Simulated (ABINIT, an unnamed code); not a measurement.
Entries from a set of simulations; values are calculated unless marked as measured.

```cif
data_cdh2
_symmetry_space_group_name_H-M 'Fm-3m'
_symmetry_Int_Tables_number 225
_cell_length_a 4.9671
_cell_length_b 4.9671
_cell_length_c 4.9671
_cell_angle_alpha 90.000
_cell_angle_beta 90.000
_cell_angle_gamma 90.000
_cell_volume 122.55
loop_
_atom_site_label
_atom_site_type_symbol
_atom_site_symmetry_multiplicity
_atom_site_Wyckoff_symbol
_atom_site_fract_x
_atom_site_fract_y
_atom_site_fract_z
_atom_site_occupancy
Cd1 Cd 4 a 0.00000 0.00000 0.00000 1
H1 H 8 c 0.75000 0.25000 0.75000 1
_calc_subject 'CdH2 (Fm-3m): zone-centre phonons'
_calc_method 'DFT LDA, scalar-relativistic, plane waves, PseudoDojo stringent norm-conserving pseudopotentials'
_calc_program 'ABINIT 10.8.3'
_calc_settings_of_one_run 'cutoff 57 Ha, 12×12×12 k-mesh, ecutsm 3 Ha, nonlocal form spherical harmonics, fermi-dirac occupations, smearing width 0.01 Ha, q point (0, 0, 0), tolvrs 1.00e-10'
_calc_notes 'The structure was built from a prototype and need not be the compound’s stable phase. In a metal the frequencies hang on the k mesh and the smearing, most of all near Kohn anomalies.'
_calc_space_group_after_relaxation 'Fm-3m'
_calc_volume_per_atom '10.2 Å³'
_calc_highest_optical_zone_centre_mode_no_lo_to_term '682.0 cm⁻¹'
_calc_lowest_optical_zone_centre_mode '-159.8 cm⁻¹'
_calc_imaginary_optical_modes_at_the_zone_centre_no_q_mesh_in_this_session 'yes'
```

Measured cost of this study's runs, whether or not they are used above (LDA, CdH2, 3 atoms), on shared hosts:

| program | run | k-mesh | cutoff | hardware | wall time |
| --- | --- | --- | --- | --- | --- |
| unnamed code | SCF | 6×6×6 | 1387.8 eV | 4 threads of Intel Xeon Platinum 8488C (Sapphire Rapids) | 0.44 s |
| unnamed code | cell relaxation | 6×6×6 | 1387.8 eV | 4 threads of Intel Xeon Platinum 8488C (Sapphire Rapids) | 2.2 s |
| unnamed code | cell relaxation | 10×10×10 | 1387.8 eV | 4 threads of Intel Xeon Platinum 8488C (Sapphire Rapids) | 3.6 s |

Each time is that of one step. Some steps read the files of earlier runs, which need not all be listed here.

[Host names and launcher messages were left out of these logs when they were recorded.]

[Logs are printed without paths, hosts, clocks, repeated set-up lines and the standing remarks that a program may print on its own settings, such as how far it seeks lower states.]

[Hosts, paths, dates, database ids (printed as entryN), source tags and the programs' standing remarks are cut or masked in the printed files.]
